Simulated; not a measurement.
# Simulated STM of Cr monolayer on W(100), started ferromagnetic, part 2 of 2

Aim: Tersoff-Hamann images and vacuum spectra of Cr monolayer on W(100), started ferromagnetic.

Plane-wave DFT, PBE, built-in PAW (the session's first sound run).

So far, work function, upper face (eV): step 2 (relaxing the slab) 3.94.

### 3. Band densities for the images (continued)

Band density in the ca plane at fractional y = 0.000, with atoms of W and Cr within 0.2 Å of it.

Ten steps, logarithmic in the rise over the least value, from '0' (0.0 Å⁻³) to '9' (1.5 Å⁻³), each cell a mean:
```
11112243431112344431014798531100000000000000
12223343432122344431113566421000000000000000
23334432222222333322112343221000000000000000
34555432112332222222332332211000000000000000
45666531113333221123333332211000000000000000
35555421123333221124333332211000000000000000
45656531123333221124333332211000000000000000
35666531112333222123333332211000000000000000
34444432112222222222222333211000000000000000
22233343322122334322112454321000000000000000
11122344432112344431013687531100000000000000
11111133331112233331015899632100000000000000
```
Columns run along c (16.0 Å, from fractional 0.31 to 0.95 of the cell), rows up along a (4.5 Å). Atoms in or near the plane, at fractional coordinates: W at (0.34, 0.50), W at (0.41, 0.00), W at (0.47, 0.50), W at (0.54, 0.00), W at (0.60, 0.50), Cr at (0.66, 0.00).

By hand: a state at energy E under a flat barrier decays with κ = 0.512 √(barrier in eV) Å⁻¹. For the window at +0.3 V the mean barrier is 3.93 − (+0.15) = 3.78 eV, so κ = 1.00 Å⁻¹ for states at the zone centre; the fit gives 1.12 Å⁻¹. It is larger, as for states with momentum along the surface, which decay faster.

Over the biases and setpoints the corrugation runs from 0.0051 to 0.28 Å.

### 4. Varying the input

A run with a changed input: it repeats the earlier run that gave the images with kpoints.mp_grid.grid from [14, 14, 1] to [4, 4, 1]; its output block differs too.

The input, input.yaml:

```yaml
crystal:
  lattice:
    - [4.4689148571, 0.0, 0.0]
    - [0.0, 4.4689148571, 0.0]
    - [0.0, 0.0, 24.7654074074]
  atoms:
    - { symbol: W, position: [0.0, 0.5, 0.3432206812] }
    - { symbol: W, position: [0.5, 0.0, 0.3432206812] }
    - { symbol: W, position: [0.0, 0.0, 0.407019349] }
    - { symbol: W, position: [0.5, 0.5, 0.407019349] }
    - { symbol: W, position: [0.0, 0.5, 0.4716774035] }
    - { symbol: W, position: [0.5, 0.0, 0.4716774035] }
    - { symbol: W, position: [0.0, 0.0, 0.5359407209] }
    - { symbol: W, position: [0.5, 0.5, 0.5359407209] }
    - { symbol: W, position: [0.0, 0.5, 0.6012544216] }
    - { symbol: W, position: [0.5, 0.0, 0.6012544216] }
    - { symbol: Cr, position: [0.0, 0.0, 0.6557123783], spin: 3.0 }
    - { symbol: Cr, position: [0.5, 0.5, 0.6557123783], spin: 3.0 }
magnetization:
  spin_polarized: true
kpoints:
  mp_grid: { grid: [4, 4, 1] }
hamiltonian:
  xc: pbe
scf:
  occupations: { method: fermi_dirac, width: 0.05 }
  convergence: { dr2_threshold: 1.0e-09 }
  n_extra_bands: 25
efield:
  axis: 3
  dipole_correction: true
  ramp_position: 0.97
  ramp_width: 0.06
output:
  band_densities: [{ e_range: [-1.0, 0] }, { e_range: [0, 1.0] }]
  write_potential: true
  write_density: true
  volumetric_format: npy
```

Launch:

```
$ dft run input.yaml --threads 4 --pin off --max-ram 6144MiB --backend cpu --events-out ev --progress --plain --runs-dir out
```

Elapsed: 24 s, on 4 threads of AMD EPYC 7B13 (Zen 3), shared host; peak memory 1.7 GiB; 91 s of CPU time.

| quantity | this run | earlier run | difference |
| --- | --- | --- | --- |
| work function, upper face (eV) | 3.930 | 3.930 | -5.1e-4 |
| work function, lower face (eV) | 4.287 | 4.209 | 0.078 |
| dipole along the normal (e·Å) | 0.03946 | 0.03080 | 0.0087 |
| total moment (μB) | 3.871 | 4.160 | -0.29 |
| decay constant at -1 V (Å⁻¹) | 1.067 | 1.050 | 0.017 |
| corrugation at -1 V, setpoint from 3 Å (Å) | 0.04996 | 0.07450 | -0.025 |
| corrugation at -1 V, setpoint from 3 Å, polarised tip (Å) | 0.1028 | 0.1298 | -0.027 |
| decay constant at +1 V (Å⁻¹) | 0.9317 | 0.9725 | -0.041 |
| corrugation at +1 V, setpoint from 3 Å (Å) | 0.1998 | 0.2062 | -0.0064 |

What moves beyond 0.01 in its unit (for the dipole 0.5 % and 5e-5 e·Å, for corrugations under 0.1 Å a tenth of their size): dipole along the normal (+0.00866 e·Å), total moment (-0.289 μB), work function, lower face (+0.0779 eV), decay constant at +1 V (-0.0408 Å⁻¹) and corrugation at -1 V, setpoint from 3 Å (-0.0245 Å), among others.

The change shows in the results, which are not taken further.

### 5. Varying the input: scf.algorithm = "density_mixing"

Another changed input: it repeats the earlier run that gave the images with scf.algorithm to density_mixing; its output block differs too.

Edit input.yaml of step 4 so:

```diff
@@ -21,3 +21,3 @@
 kpoints:
-  mp_grid: { grid: [4, 4, 1] }
+  mp_grid: { grid: [14, 14, 1] }
 hamiltonian:
@@ -28,2 +28,3 @@
   n_extra_bands: 25
+  algorithm: density_mixing
 efield:
```

The job ended after 2.9 min (4 threads; peak memory 4.1 GiB; 12 min of CPU time).

Tip height over the top atom over a1 and a2. Constant current at the density 6.238e-04 e/Å^3, sample bias -1 V.

Ten even steps from '0' (2.966 Å) to '9' (3.040 Å), each cell a mean:
```
999877644221000000012244677899
998876543321100000112334567889
887766543322111111122334566778
666655443332222222223334455666
555544443333333333333334444555
443333333444445554444433333334
222223334455666666655443332222
111122334556777777765543322111
001112334567888988876543321110
000012334677899999877643321000
000012245678899999887654221000
000012244677899999877644221000
000112334567889998876543321100
111122334566778887766543322111
222223334455666666655443332222
333333334444555555544443333333
554444433333334443333333444445
666655443332222222223334455666
777765543322111111122334556777
988876543321110001112334567888
999877643321000000012334677899
999887644221000000012244678899
```
Columns: a1 from 0 to 0.967; rows upwards: a2 from 0 to 0.967.

Tip height over the top atom over a1 and a2. Constant current at the density 7.923e-04 e/Å^3, sample bias -1 V, tip polarisation 0.4 along the up spin.

Values in Å, 12 rows by 16 columns, each cell a mean:
```
3.06 3.05 3.04 3.02 2.99 2.97 2.95 2.94 2.94 2.95 2.96 2.98 3.00 3.03 3.04 3.06
3.04 3.03 3.02 3.01 2.99 2.98 2.97 2.96 2.96 2.96 2.97 2.98 3.00 3.02 3.03 3.04
3.01 3.01 3.00 3.00 2.99 2.99 2.99 2.99 2.99 2.99 2.99 2.99 3.00 3.00 3.00 3.01
2.98 2.98 2.98 2.99 3.00 3.01 3.01 3.02 3.02 3.02 3.01 3.00 2.99 2.99 2.98 2.98
2.95 2.95 2.97 2.98 3.00 3.02 3.04 3.05 3.05 3.04 3.03 3.01 2.99 2.97 2.96 2.95
2.94 2.94 2.96 2.98 3.00 3.03 3.05 3.06 3.06 3.05 3.04 3.02 2.99 2.97 2.95 2.94
2.94 2.95 2.96 2.98 3.00 3.03 3.04 3.06 3.06 3.05 3.04 3.02 2.99 2.97 2.95 2.94
2.96 2.96 2.97 2.98 3.00 3.02 3.03 3.04 3.04 3.03 3.02 3.01 2.99 2.98 2.97 2.96
2.99 2.99 2.99 2.99 3.00 3.00 3.00 3.01 3.01 3.01 3.00 3.00 2.99 2.99 2.99 2.99
3.02 3.02 3.01 3.00 2.99 2.99 2.98 2.98 2.98 2.98 2.98 2.99 3.00 3.01 3.01 3.02
3.05 3.04 3.03 3.01 2.99 2.97 2.96 2.95 2.95 2.95 2.97 2.98 3.00 3.02 3.04 3.05
3.06 3.05 3.04 3.02 2.99 2.97 2.95 2.94 2.94 2.94 2.96 2.98 3.00 3.03 3.05 3.06
```
Columns: a1 from 0 to 0.967; rows upwards: a2 from 0 to 0.967.

Tip height over the top atom over a1 and a2. Constant current at the density 9.410e-04 e/Å^3, sample bias +1 V.

Values in Å, 12 rows by 16 columns, each cell a mean:
```
3.08 3.08 3.05 3.02 2.99 2.95 2.92 2.90 2.90 2.91 2.94 2.97 3.01 3.04 3.07 3.08
3.06 3.05 3.04 3.01 2.99 2.97 2.95 2.93 2.93 2.94 2.95 2.98 3.00 3.03 3.04 3.06
3.01 3.01 3.00 3.00 2.99 2.99 2.98 2.98 2.98 2.98 2.99 2.99 2.99 3.00 3.01 3.01
2.96 2.97 2.97 2.98 3.00 3.01 3.02 3.03 3.03 3.03 3.02 3.00 2.99 2.98 2.97 2.96
2.91 2.92 2.94 2.97 3.00 3.03 3.06 3.07 3.07 3.06 3.05 3.02 2.99 2.96 2.93 2.92
2.89 2.90 2.93 2.97 3.01 3.04 3.07 3.09 3.09 3.08 3.06 3.03 2.99 2.95 2.92 2.90
2.90 2.91 2.94 2.97 3.01 3.04 3.07 3.08 3.08 3.08 3.05 3.02 2.99 2.95 2.92 2.90
2.93 2.94 2.95 2.98 3.00 3.03 3.04 3.06 3.06 3.05 3.04 3.01 2.99 2.97 2.95 2.93
2.98 2.98 2.99 2.99 2.99 3.00 3.01 3.01 3.01 3.01 3.00 3.00 2.99 2.99 2.98 2.98
3.03 3.03 3.02 3.00 2.99 2.98 2.97 2.96 2.96 2.97 2.97 2.98 3.00 3.01 3.02 3.03
3.07 3.06 3.05 3.02 2.99 2.96 2.93 2.92 2.91 2.92 2.94 2.97 3.00 3.03 3.06 3.07
3.09 3.08 3.06 3.03 2.99 2.95 2.92 2.90 2.89 2.90 2.93 2.97 3.01 3.04 3.07 3.09
```
Columns: a1 from 0 to 0.967; rows upwards: a2 from 0 to 0.967.

Tip height over the top atom over a1 and a2. Constant current at the density 9.135e-04 e/Å^3, sample bias +1 V, tip polarisation 0.4 along the up spin.

Ten even steps from '0' (2.84 Å) to '9' (3.12 Å), each cell a mean:
```
999987765432100000123456778999
999887655432110001123455678899
888877655433221112233455677888
777766555443333333334455566777
666665555444444444444455556666
555555555555566666555555555555
333344455566677777666555444333
222233455667788888776655433222
111123455678889998887655432111
000123456678999999987665432100
000123456778999999987765432100
000123456778999999987765432100
001123455678899999887655432110
112233455677888888877655433221
333334455566777777766555443333
444444455556666666665555444444
666555555555555555555555555566
777666555444333333344455566677
888776655433222222233455667788
998887655432111111123455678889
999987665432100000123456678999
999987765432100000123456778999
```
Columns: a1 from 0 to 0.967; rows upwards: a2 from 0 to 0.967.

| quantity | this run | earlier run | difference |
| --- | --- | --- | --- |
| work function, upper face (eV) | 3.930 | 3.930 | -7.7e-12 |
| work function, lower face (eV) | 4.209 | 4.209 | 4.3e-12 |
| dipole along the normal (e·Å) | 0.03080 | 0.03080 | 1.3e-12 |
| total moment (μB) | 4.160 | 4.160 | 2.1e-13 |
| decay constant at -1 V (Å⁻¹) | 1.050 | 1.050 | -7.3e-9 |
| corrugation at -1 V, setpoint from 3 Å (Å) | 0.07450 | 0.07450 | 1.8e-9 |
| corrugation at -1 V, setpoint from 3 Å, polarised tip (Å) | 0.1298 | 0.1298 | 1.5e-9 |
| decay constant at +1 V (Å⁻¹) | 0.9725 | 0.9725 | -4.5e-6 |
| corrugation at +1 V, setpoint from 3 Å (Å) | 0.2062 | 0.2062 | -8.1e-6 |

Nothing in the table moves by 0.01 in its unit (for the dipole 0.5 % and 5e-5 e·Å).

### 6. What came out

```
work function                                                         : 3.93 eV
filled states, sample bias -0.3 V, setpoint the mean density at 3 Å   : corrugation 0.19 Å, highest over Cr
filled states, sample bias -0.3 V, setpoint the mean density at 4.5 Å : corrugation 0.043 Å, highest over Cr
filled states, sample bias -1 V, setpoint the mean density at 3 Å     : corrugation 0.074 Å, highest over Cr
filled states, sample bias -1 V, setpoint the mean density at 4.5 Å   : corrugation 0.012 Å, highest over Cr
filled states, sample bias -2 V, setpoint the mean density at 3 Å     : corrugation 0.050 Å, highest over Cr
filled states, sample bias -2 V, setpoint the mean density at 4.5 Å   : corrugation 0.0051 Å, too flat to name a site
empty states, sample bias +0.3 V, setpoint the mean density at 3 Å    : corrugation 0.28 Å, highest over Cr
empty states, sample bias +0.3 V, setpoint the mean density at 4.5 Å  : corrugation 0.097 Å, highest over Cr
empty states, sample bias +1 V, setpoint the mean density at 3 Å      : corrugation 0.21 Å, highest over Cr
empty states, sample bias +1 V, setpoint the mean density at 4.5 Å    : corrugation 0.047 Å, highest over Cr
empty states, sample bias +2 V, setpoint the mean density at 3 Å      : corrugation 0.24 Å, highest over Cr
empty states, sample bias +2 V, setpoint the mean density at 4.5 Å    : corrugation 0.057 Å, highest over Cr
```

In words: The bright spots lie over Cr in the filled states and over Cr in the empty states, with corrugations from 0.0051 to 0.28 Å. Between 3 and 5 Å the density falls as exp(−2κz) with κ from 0.91 to 1.12 Å⁻¹, so the current drops by a factor of 6.1 to 9.5 per ångström. A spin-polarised tip changes the corrugation; over all biases run the largest change is from 0.21 to 0.28 Å. The Tersoff-Hamann model takes an s-wave tip and leaves out forces between tip and sample. The in-plane cell was held at the value typed in, not relaxed. The magnetic order is the one reached from the typed start; other orders were not compared. Spin-orbit coupling is left out, which matters for the bands of elements this heavy.

[Logs are printed without paths, hosts, clocks, repeated set-up lines and the standing remarks that a program may print on its own settings, such as how far it seeks lower states.]

[Hosts, paths, dates, database ids (printed as entryN), source tags and the programs' standing remarks are cut or masked in the printed files.]
